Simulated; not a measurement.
# Calculated records

```
LaBr3 (model cell, started as ReO3 type): the cell at rest
1.0
     5.87142    0.00000    0.00000
     0.00000    5.87142    0.00000
     0.00000    0.00000    5.87142
La Br
1 3
Direct
  0.00000 0.00000 0.00000
  0.50000 0.00000 0.00000
  0.00000 0.50000 0.00000
  0.00000 0.00000 0.50000
# method: DFT r2SCAN, scalar-relativistic, plane waves, PAW
# program: unnamed code
# settings of one run: cutoff 500 eV, 6×6×6 k-mesh, fixed occupations
# cost: 4 runs, 22 s in all on 4 threads of Arm Neoverse V2, shared host (the runs of this entry)
# notes: The structure was built from a prototype and need not be the compound’s stable phase. Spin-orbit coupling is left out, which can matter for the heavy elements here. The starting cell was built on a prototype and not taken from a measurement, so the phase need not exist.
# space group after relaxation (within 0.01 Å): Pm-3m
# lattice constant a: 5.871 Å
# lattice constant b: 5.871 Å
# lattice constant c: 5.871 Å
# volume per atom: 50.6 Å³
# gap on the k-mesh: 3.99 eV
```

[Logs are printed without paths, hosts, clocks, repeated set-up lines and the standing remarks that a program may print on its own settings, such as how far it seeks lower states.]

[Hosts, paths, dates, database ids (printed as entryN), source tags and the programs' standing remarks are cut or masked in the printed files.]
